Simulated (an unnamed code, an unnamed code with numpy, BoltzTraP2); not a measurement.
## NaTlI2 (invented, alpha-NaFeO2 type): hole mobility, acoustic against temperature, fitted and tested on a withheld row

System: NaTlI2 (invented, alpha-NaFeO2 type), 1 Na, 1 Tl and 2 I in the cell, space group R-3m. Cell as run: a = 8.118, b = 8.118, c = 8.118 Å, angles 32.6, 32.6, 32.6°, 4 atoms. From the study “What limits the mobility in NaTlI2 (invented, alpha-NaFeO2 type)”.

Method: DFT LDA, scalar-relativistic, plane waves, PAW (unnamed code). Settings shared by all rows: cutoff 420 eV. The relaxation-time mobilities include in-scattering, computed again from the inputs after a first pass without it. The continuum model cannot tell whether a carrier traps itself on a few atoms, as holes do in many halides and oxides. Two models stand side by side: the polaron model dresses the carrier and counts polar modes alone, while the relaxation-time model keeps the bare mass and adds acoustic and impurity scattering, so their mobilities need not agree. Hellwarth's formula also reads low where kT is well under the phonon energy, by about 3kT/2ħω. These are closed-form models on parabolic, isotropic bands, good for trends.

Models at n = N_ionised = 1e16 cm^-3; no intervalley or optical deformation scattering.

The table, with one value held back:

| temperature (K) | hole mobility, acoustic (cm²/Vs) |
| --- | --- |
| 100 | 7820 |
| 150 | 4260 |
| 200 | 2770 |
| 300 | 1510 |
| 400 | 978 |
| 500 | ? |
| 700 | 423 |

Q: Choose a law, fit it, and give the withheld hole mobility, acoustic (temperature = 500 K).

**Law.** Phonon-limited mobilities often follow a power of the temperature over a limited range, a straight line of ln μ against ln T. Only rows from 200 K up are used. In symbols, ln μ = c0 + c1 ln T, with hole mobility, acoustic in cm²/Vs.

**Fit.** Least squares on 4 rows: the means are 5.88617 for ln T and 7.04485 for ln μ; the sums about the means are Sxx = 0.832076 and Sxy = -1.24853. So c1 = Sxy/Sxx = -1.5005 and c0 = 7.04485 − c1 × 5.88617 = 15.877.

| temperature (K) | ln T | ln μ | computed | fit | computed − fit |
| --- | --- | --- | --- | --- | --- |
| 200 | 5.2983 | 7.9266 | 2770 | 2770.8 | -0.8 |
| 300 | 5.7038 | 7.3199 | 1510 | 1507.9 | 2.1 |
| 400 | 5.9915 | 6.8855 | 978 | 979.2 | -1.2 |
| 700 | 6.5511 | 6.0474 | 423 | 422.9 | 0.1 |

The exponent is c1 = -1.5, so μ goes as T^-1.5 over this range. This recovers the T^(−3/2) law that the deformation-potential formula has built in.

**Prediction.** At temperature = 500 K, ln T = 6.2146, the fit gives ln μ = 6.5520, so the law predicts 700.6 cm²/Vs. The computed value is 700 cm²/Vs, within one unit of its last digit of the prediction. The row lies between fitted rows, so this is an interpolation.

Wall times in the study that this comes from, which may hold more runs than are used here (LDA, NaTlI2, 4 atoms), all on 2 threads of Intel Xeon 6975P-C (Granite Rapids), shared host:

| program | run | k-mesh | cutoff | dense mesh | runs | wall time |
| --- | --- | --- | --- | --- | --- | --- |
| unnamed code | SCF | 6×6×6 | 420 eV | – | 3 | 2.2 to 6 s each |
| unnamed code | cell relaxation | 6×6×6 | 420 eV | – | 1 | 23 s |
| unnamed code | cell relaxation | 9×9×9 | 420 eV | – | 2 | 12 to 16 s each |
| unnamed code | SCF, dense-mesh levels and bands, from a saved state | 9×9×9 | 420 eV | 18×18×18 | 1 | 30 s |
| unnamed code | SCF and states at listed k-points, from a saved state | 9×9×9 | 420 eV | – | 3 | 5.8 to 17 s each |
| BoltzTraP2 | BoltzTraP2 interpolation and integration | – | – | 18×18×18 | 1 | 6.8 s |
| unnamed code | relaxation of atoms and states at listed k-points | 6×6×6 | 420 eV | – | 6 | 5 to 10 s each |
| unnamed code | DFPT phonons | 9×9×9 | 420 eV | – | 1 | 8.3 min |

[Hosts, paths, dates, database ids (printed as entryN), source tags and the programs' standing remarks are cut or masked in the printed files.]
